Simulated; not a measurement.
# W(100) / 3 layers Ta(100) / W(100): resistance against film thickness, part 2 of 2

How does the resistance across the layers grow with the film in W(100) / 3 layers Ta(100) / W(100)?

unnamed code; plane-wave DFT, PBE, PAW files; ballistic transport by layer matching (Landauer), zero bias; PAW set soft_1.

So far. Step 2 (With 3 layers): The lead's potential steps by 3.8 meV from period to period, small in itself. The program estimates the junction's conductance to 9.6 % from the k-mesh, 0.6 % from the leads' distance from neutral and 1.7 % from their steps. Step 3 (With 5 layers, k-mesh 12×12×1, film layers 5): The conductance of the junction is 4.2e14 S/m², 7.3 % over the 3.9e14 S/m² of the last finished run, within the error estimates, leads' steps apart, of 9.6 and 11 %.

## 4. With 6 layers, k-mesh 12×12×1, film layers 6

The stack now holds 6 film layers; the k-mesh follows the cell, and the energies span -0.27 to 0.27 eV.

System of this step: W(100) / 6 layers Ta(100) / W(100). The cell holds 16 atoms: 10 W and 6 Ta. Cell: a = 3.165 Å, b = 3.165 Å, c = 26.613 Å, α = 90.0°, β = 90.0°, γ = 90.0°. It derives from W and Ta. Regions: lead, 10 atoms (10 W); films, 6 atoms (6 Ta). The structure is stacked along c, and the current runs across the ab planes.

input.yaml reads:

```yaml
crystal:
  lattice:
    - [3.1648, 0.0, 0.0]
    - [0.0, 3.1648, 0.0]
    - [0.0, 0.0, 26.612991834]
  atoms:
    - { symbol: W, position: [0.0, 0.0, 0.0297298404] }
    - { symbol: W, position: [0.5, 0.5, 0.0891895212] }
    - { symbol: W, position: [0.0, 0.0, 0.148649202] }
    - { symbol: W, position: [0.5, 0.5, 0.2081088829] }
    - { symbol: W, position: [0.0, 0.0, 0.2675685637] }
    - { symbol: Ta, position: [0.5, 0.5, 0.3310820034] }
    - { symbol: Ta, position: [0.0, 0.0, 0.398649202] }
    - { symbol: Ta, position: [0.5, 0.5, 0.4662164007] }
    - { symbol: Ta, position: [0.0, 0.0, 0.5337835993] }
    - { symbol: Ta, position: [0.5, 0.5, 0.601350798] }
    - { symbol: Ta, position: [0.0, 0.0, 0.6689179966] }
    - { symbol: W, position: [0.5, 0.5, 0.7324314363] }
    - { symbol: W, position: [0.0, 0.0, 0.7918911171] }
    - { symbol: W, position: [0.5, 0.5, 0.851350798] }
    - { symbol: W, position: [0.0, 0.0, 0.9108104788] }
    - { symbol: W, position: [0.5, 0.5, 0.9702701596] }
kpoints:
  mp_grid: { grid: [12, 12, 1] }
hamiltonian:
  xc: pbe
  pseudopotentials: { kind: paw, paw: { folder: soft_1 } }
scf:
  occupations: { method: fermi_dirac, width: 0.1 }
output:
  transmission:
    leads: [[0, 1]]
    kmesh: [24, 24]
    e_range: [-0.27, 0.27]
    de: 0.036
  write_potential: true
  write_density: true
  volumetric_format: npy
```

Command:

```sh
$ dft run input.yaml --threads 4 --pin off --max-ram 8192MiB --backend cpu --events-out ev --progress --plain --runs-dir out
```

Numbers of over 12 decimals in the logs are rounded to 6 here.

The program printed:

```text
[...]
Crystal: 16 atoms, lattice volume = 266.555 Å³
Basis set: ecut = 420 eV, 5233 PW (Γ)
Bands: 131, of which v1, the nominal top of the filled ones, is band 109 counted from 1 (108 counted from 0)
Symmetry: 16 space group operations
[...]
k-points: 28 of 144
[...]
--- Transmission ---
  basis      : 89 plane waves across, 40 finite elements along
  points     : 91, standing for a mesh of 24 x 24
[...]
filled         : 40.4 meV under the level at which it is neutral
    channels       : 1.218750e0 a spin
[...]
slowest decay  : 0.0243 /Å at (0.2917, 0.2500)
  junction   : crystal 0 to crystal 0, 0.70 to 25.73 Å
    transmission   : 5.322921e-1 a spin
[...]
resistance     : 1.4249e-3 Ω µm² beyond half of each lead's own
[key lines of the parts left out:]
SCF converged after 10 iterations
Free energy (F): -163458.877725 eV
Fermi energy:    20.785352 eV
```

It took 72 s on 4 threads of Intel Xeon Platinum 8488C (Sapphire Rapids), shared host; peak memory 1.4 GiB.

Numbers from this step:

```
free energy                                                                : -163458.8777 eV
energy at zero smearing                                                    : -163458.7148 eV
Fermi energy                                                               : 20.79 eV
step of the lead's potential                                               : 21 meV
ballistic conductance of the lead                                          : 9.38e14 S/m²
estimated errors of the lead's conductance                                 : 0, 6.6, 3.3 % (band edges, k-mesh, distance from neutral)
lead conductance per cell                                                  : 1.213 G₀
conductance of the junction                                                : 4.02e14 S/m²
junction conductance per cell                                              : 0.5191 G₀
estimated errors of the junction's conductance                             : 0.2, 0, 10.5, 10.7, 0.1 % (energy step, band edges, k-mesh, leads' steps, distance from neutral)
area resistance that the stack adds (contact term taken off, spin by spin) : 1.425 fΩ m²
```

Per spin. The transmission, zone mean by energy, zero at the Fermi level:

```csv
energy (eV),"transmission, zone mean"
-0.270,0.532
-0.234,0.554
-0.198,0.544
-0.162,0.518
-0.126,0.530
-0.090,0.532
-0.054,0.509
-0.018,0.510
0.018,0.532
0.054,0.518
0.090,0.519
0.126,0.508
0.162,0.541
0.198,0.570
0.234,0.570
0.270,0.541
```

The conductance of the junction is 4.0e14 S/m², 3.6 % under the 4.2e14 S/m² of the last finished run, within the error estimates, leads' steps apart, of 11 and 10 %.

## 5. With 8 layers, k-mesh 12×12×1, film layers 8

The stack now holds 8 film layers; the k-mesh follows the cell, and the energies span -0.27 to 0.27 eV.

System of this step: W(100) / 8 layers Ta(100) / W(100). The cell holds 18 atoms: 10 W and 8 Ta. Cell: a = 3.165 Å, b = 3.165 Å, c = 30.209 Å, α = 90.0°, β = 90.0°, γ = 90.0°. It derives from W and Ta. Regions: lead, 10 atoms (10 W); films, 8 atoms (8 Ta). The structure is stacked along c, and the current runs across the ab planes.

input.yaml, the sections that differ from step 4:

```yaml
crystal:
  lattice:
    - [3.1648, 0.0, 0.0]
    - [0.0, 3.1648, 0.0]
    - [0.0, 0.0, 30.2093224453]
  atoms:
    - { symbol: W, position: [0.0, 0.0, 0.0261905907] }
    - { symbol: W, position: [0.5, 0.5, 0.0785717722] }
    - { symbol: W, position: [0.0, 0.0, 0.1309529536] }
    - { symbol: W, position: [0.5, 0.5, 0.183334135] }
    - { symbol: W, position: [0.0, 0.0, 0.2357153165] }
    - { symbol: Ta, position: [0.5, 0.5, 0.2916676688] }
    - { symbol: Ta, position: [0.0, 0.0, 0.351191192] }
    - { symbol: Ta, position: [0.5, 0.5, 0.4107147152] }
    - { symbol: Ta, position: [0.0, 0.0, 0.4702382384] }
    - { symbol: Ta, position: [0.5, 0.5, 0.5297617616] }
    - { symbol: Ta, position: [0.0, 0.0, 0.5892852848] }
    - { symbol: Ta, position: [0.5, 0.5, 0.648808808] }
    - { symbol: Ta, position: [0.0, 0.0, 0.7083323312] }
    - { symbol: W, position: [0.5, 0.5, 0.7642846835] }
    - { symbol: W, position: [0.0, 0.0, 0.816665865] }
    - { symbol: W, position: [0.5, 0.5, 0.8690470464] }
    - { symbol: W, position: [0.0, 0.0, 0.9214282278] }
    - { symbol: W, position: [0.5, 0.5, 0.9738094093] }
# kpoints, hamiltonian, scf, output: as in step 4
```

The program printed:

```text
[...]
Crystal: 18 atoms, lattice volume = 302.575 Å³
Basis set: ecut = 420 eV, 5941 PW (Γ)
Bands: 147, of which v1, the nominal top of the filled ones, is band 122 counted from 1 (121 counted from 0)
Symmetry: 16 space group operations
[...]
k-points: 28 of 144
[...]
--- Transmission ---
  basis      : 89 plane waves across, 45 finite elements along
  points     : 91, standing for a mesh of 24 x 24
[...]
filled         : 37.1 meV under the level at which it is neutral
    channels       : 1.232639e0 a spin
[...]
slowest decay  : 0.0226 /Å at (0.2917, 0.2500)
  junction   : crystal 0 to crystal 0, 0.70 to 29.32 Å
    transmission   : 4.791461e-1 a spin
[...]
resistance     : 1.6263e-3 Ω µm² beyond half of each lead's own
[key lines of the parts left out:]
SCF converged after 11 iterations
Free energy (F): -183325.257117 eV
Fermi energy:    20.526701 eV
```

Wall time 86 s (4 threads); peak memory 1.7 GiB; 5.2 min of CPU time.

This step gave:

```
free energy                                                                : -183325.2571 eV
energy at zero smearing                                                    : -183325.0470 eV
Fermi energy                                                               : 20.53 eV
step of the lead's potential                                               : 20.4 meV
ballistic conductance of the lead                                          : 9.40e14 S/m²
estimated errors of the lead's conductance                                 : 0, 6.6, 3 % (band edges, k-mesh, distance from neutral)
lead conductance per cell                                                  : 1.215 G₀
conductance of the junction                                                : 3.72e14 S/m²
junction conductance per cell                                              : 0.4806 G₀
estimated errors of the junction's conductance                             : 0.2, 0.1, 9.8, 15, 0.2 % (energy step, band edges, k-mesh, leads' steps, distance from neutral)
area resistance that the stack adds (contact term taken off, spin by spin) : 1.626 fΩ m²
```

Per spin. Transmission, zone mean against energy, zero at the Fermi level:

```csv
energy (eV),"transmission, zone mean"
-0.270,0.491
-0.234,0.488
-0.198,0.493
-0.162,0.488
-0.126,0.510
-0.090,0.500
-0.054,0.485
-0.018,0.470
0.018,0.479
0.054,0.480
0.090,0.476
0.126,0.500
0.162,0.513
0.198,0.511
0.234,0.501
0.270,0.533
```

The conductance of the junction is 3.7e14 S/m², 7.4 % under the 4.0e14 S/m² of the last finished run, within the error estimates, leads' steps apart, of 10 and 9.8 %. The estimate from the leads' steps, 15 %, is larger still.

## 6. With 10 layers, k-mesh 12×12×1, film layers 10

The stack now holds 10 film layers; the k-mesh follows the cell, and the energies span -0.27 to 0.27 eV.

System of this step: W(100) / 10 layers Ta(100) / W(100). The cell holds 20 atoms: 10 W and 10 Ta. Cell: a = 3.165 Å, b = 3.165 Å, c = 33.806 Å, α = 90.0°, β = 90.0°, γ = 90.0°. It derives from W and Ta. Regions: lead, 10 atoms (10 W); films, 10 atoms (10 Ta). The structure is stacked along c, and the current runs across the ab planes.

input.yaml, the sections that differ from step 5:

```yaml
crystal:
  lattice:
    - [3.1648, 0.0, 0.0]
    - [0.0, 3.1648, 0.0]
    - [0.0, 0.0, 33.8056530567]
  atoms:
    - { symbol: W, position: [0.0, 0.0, 0.0234043696] }
    - { symbol: W, position: [0.5, 0.5, 0.0702131089] }
    - { symbol: W, position: [0.0, 0.0, 0.1170218482] }
    - { symbol: W, position: [0.5, 0.5, 0.1638305875] }
    - { symbol: W, position: [0.0, 0.0, 0.2106393267] }
    - { symbol: Ta, position: [0.5, 0.5, 0.2606393267] }
    - { symbol: Ta, position: [0.0, 0.0, 0.3138305875] }
    - { symbol: Ta, position: [0.5, 0.5, 0.3670218482] }
    - { symbol: Ta, position: [0.0, 0.0, 0.4202131089] }
    - { symbol: Ta, position: [0.5, 0.5, 0.4734043696] }
    - { symbol: Ta, position: [0.0, 0.0, 0.5265956304] }
    - { symbol: Ta, position: [0.5, 0.5, 0.5797868911] }
    - { symbol: Ta, position: [0.0, 0.0, 0.6329781518] }
    - { symbol: Ta, position: [0.5, 0.5, 0.6861694125] }
    - { symbol: Ta, position: [0.0, 0.0, 0.7393606733] }
    - { symbol: W, position: [0.5, 0.5, 0.7893606733] }
    - { symbol: W, position: [0.0, 0.0, 0.8361694125] }
    - { symbol: W, position: [0.5, 0.5, 0.8829781518] }
    - { symbol: W, position: [0.0, 0.0, 0.9297868911] }
    - { symbol: W, position: [0.5, 0.5, 0.9765956304] }
# kpoints, hamiltonian, scf, output: as in step 5
```

The program printed:

```text
[...]
Crystal: 20 atoms, lattice volume = 338.596 Å³
Basis set: ecut = 420 eV, 6673 PW (Γ)
Bands: 162, of which v1, the nominal top of the filled ones, is band 135 counted from 1 (134 counted from 0)
Symmetry: 16 space group operations
[...]
k-points: 28 of 144
[...]
--- Transmission ---
  basis      : 89 plane waves across, 53 finite elements along
  points     : 91, standing for a mesh of 24 x 24
[...]
filled         : 36.8 meV under the level at which it is neutral
    channels       : 1.232639e0 a spin
[...]
slowest decay  : 0.0225 /Å at (0.2917, 0.2500)
  junction   : crystal 0 to crystal 0, 0.70 to 32.92 Å
    transmission   : 5.198800e-1 a spin
[...]
resistance     : 1.5227e-3 Ω µm² beyond half of each lead's own
[key lines of the parts left out:]
SCF converged after 11 iterations
Free energy (F): -203191.619358 eV
Fermi energy:    20.323825 eV
```

The job ended after 1.7 min (4 threads; peak memory 2 GiB; 6.3 min of CPU time).

This step gave:

| Item | Value |
| --- | --- |
| free energy | -203191.6194 eV |
| energy at zero smearing | -203191.3617 eV |
| Fermi energy | 20.32 eV |
| step of the lead's potential | 20.1 meV |
| estimated errors of the lead's conductance | 0, 6.7, 3 % (band edges, k-mesh, distance from neutral) |
| lead conductance per cell | 1.216 G₀ |
| conductance of the junction | 3.87e14 S/m² |
| junction conductance per cell | 0.4999 G₀ |
| estimated errors of the junction's conductance | 0.2, 0.1, 10.6, 19.6, 0.5 % (energy step, band edges, k-mesh, leads' steps, distance from neutral) |
| area resistance that the stack adds (contact term taken off, spin by spin) | 1.523 fΩ m² |

Per spin. The transmission, zone mean by energy, zero at the Fermi level:

```csv
energy (eV),"transmission, zone mean"
-0.270,0.483
-0.234,0.482
-0.198,0.505
-0.162,0.531
-0.126,0.511
-0.090,0.489
-0.054,0.475
-0.018,0.481
0.018,0.520
0.054,0.502
0.090,0.493
0.126,0.499
0.162,0.504
0.198,0.498
0.234,0.509
0.270,0.523
```

The conductance of the junction is 3.9e14 S/m², 4.0 % over the 3.7e14 S/m² of the last finished run, within the error estimates, leads' steps apart, of 9.8 and 11 %. The estimate from the leads' steps, 20 %, is larger still.

## 7. The ladder

Times are for 4 threads of Intel Xeon Platinum 8488C (Sapphire Rapids), shared host. The series side by side:

```csv
no.,film layers,"area resistance that the stack adds (contact term taken off, spin by spin) (fΩ m²)",conductance of the junction (S/m²),time,memory (GiB)
1,3,1.516,3.88e14,2.4 min,1.5
2,5,1.344,4.16e14,72 s,1.4
3,6,1.425,4.02e14,72 s,1.4
4,8,1.626,3.72e14,86 s,1.7
5,10,1.523,3.87e14,1.7 min,2.0
```

## 8. What came out

| Item | Value |
| --- | --- |
| area resistance, 3 layers | 1.52 fΩ m² |
| area resistance, 5 layers | 1.34 fΩ m² |
| area resistance, 6 layers | 1.42 fΩ m² |
| area resistance, 8 layers | 1.63 fΩ m² |
| area resistance, 10 layers | 1.52 fΩ m² |

**Reading.** The stack adds 1.5 fΩ m² with 3 layers and 1.5 fΩ m² with 10. From 5 layers on no step exceeds the two runs' error estimates together, as expected where only the two interfaces scatter; half the mean, 0.74 fΩ m², is a rough coherent figure for one interface. Atoms sit on ideal sites and aren't relaxed. Spin-orbit coupling is left out, which matters for Ta and W. The program's error estimate for the conductance, leads' steps apart, is near 11 %. Ta(100) is compressed by 4.2 % in plane to fit W(100), at its own atomic volume. 1 further run is left out: refused by the program, or repeats without effect or without named leads.

[Logs are printed without paths, hosts, clocks, repeated set-up lines and the standing remarks that a program may print on its own settings, such as how far it seeks lower states.]

[Hosts, paths, dates, database ids (printed as entryN), source tags and the programs' standing remarks are cut or masked in the printed files.]
